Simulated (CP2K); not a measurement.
Consider pyridinium at its PBE geometry (Å).

```xyz
12

C     1.3940   -0.0097    0.0310
C     0.7027    1.2075    0.0225
C    -0.6826    1.1986   -0.0109
N    -1.3328    0.0101   -0.0345
C    -0.6982   -1.1886   -0.0234
C     0.6867   -1.2175    0.0097
H     2.4832   -0.0168    0.0563
H     1.2287    2.1596    0.0408
H    -1.3003    2.0937   -0.0172
H    -2.3547    0.0156   -0.0537
H    -1.3271   -2.0760   -0.0388
H     1.2004   -2.1766    0.0183
```

Method: CP2K XAS_TDP, all-electron GAPW, PBEh(45%), aug-cc-pVDZ, TDA, GW2X-corrected core level, no relativity.

**Question.** Where do the N K-edge lines lie, and how strong are they?

Leading lines: N4 402.05 eV. The leading line of an atom is its first one with 35 % of the strongest within 2.5 eV of its lowest line over the strength cut. Core ionisation energies at this level: N4 413.55 eV.

The first six lines of each atom with a strength over 0.0015:

```
                    atom  energy (eV)  states  strength, one atom  above the computed threshold
N4 (bonded to 2 C and H)       402.05       1              0.0389                              
                               405.92       1              0.0204                              
                               408.50       1              0.0067                              
                               408.94       1              0.0070                              
                               409.42       1              0.0024                              
                               409.58       1              0.0101
```

Lines are vertical, at one geometry, with no vibrational structure. GW2X ionisation energies and lines can be off by 1 to 2 eV either way, and a good line position may hide errors that cancel. These values hold no scalar relativity, about 0.2 eV for N 1s. Rydberg lines, and the discretised continuum above threshold, depend on the basis and the box. The ion (charge +1) is isolated, with no counter-ion or solvent.

The run (CP2K, core-level spectrum, PBEh(45%), all-electron, C5H6N, 12 atoms, charge +1, basis aug-cc-pVDZ) took 16 s on 4 threads of Arm Neoverse V1, shared host.

[Banner, clock and machine lines of the logs are left out without a mark of their own.]

[Logs are printed without paths, hosts, clocks, repeated set-up lines and the standing remarks that a program may print on its own settings, such as how far it seeks lower states.]

[Hosts, paths, dates, database ids (printed as entryN), source tags and the programs' standing remarks are cut or masked in the printed files.]
